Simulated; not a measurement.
MoS2 (2H monolayer), computed twice by G0W0.

The cell holds 3 atoms: 1 Mo and 2 S. Cell: a = 3.117 Å, b = 3.117 Å, c = 29.500 Å, α = 90.0°, β = 90.0°, γ = 120.0°. Vacuum lies along c.

```xyz
3
Lattice="3.1167 0.0000 0.0000 -1.5583 2.6991 0.0000 0.0000 0.0000 29.5000" Properties=species:S:1:pos:R:3
Mo    0.0000    1.7994   14.7500
S     1.5583    0.8997   16.3143
S     1.5583    0.8997   13.1857
```

The structure was relaxed with PBEsol-D3(BJ). The runs that relaxed it are not among those shown. PAW set soft_2, made with PBE.

The first (start PBEsol, 6×6×1 mesh, 229 empty bands, screening to 55 eV; 4 threads of Arm Neoverse V1, shared host) gave, on its mesh: starting gap 1.89 eV, G0W0 gap 2.53 eV, mean of 1 + 4πα/V (set by the cell height) 3.03, 52 s.

The second gave: starting gap 1.89 eV, G0W0 gap 2.46 eV, mean of 1 + 4πα/V (set by the cell height) 3.05, 15 s.

What was changed in the input? Choose among start, files, mesh, bands and cutoff, frequency model or another key.

Changed: empty bands from 229 to 92 and screening cutoff (eV) from 55.0 to 30. The starting gap stayed, which rules out the functional and points to the GW step. Other changes could give like numbers; this is the one that was made.

Limits: not at the basis limit; coarse mesh for a sheet; no spin-orbit coupling.

[Paths, hosts, dates, memory and timing lines, banners, echoed tables and standing remarks are left out of the program output.]

[Logs are printed without paths, hosts, clocks, repeated set-up lines and the standing remarks that a program may print on its own settings, such as how far it seeks lower states.]

[Runs of the session that timed out or met a known fault of the program may be left out.]

[Cells called generated may have been cut or substituted from an entry of the Crystallography Open Database or the Materials Project.]

[Hosts, paths, dates, database ids (printed as entryN), source tags and the programs' standing remarks are cut or masked in the printed files.]
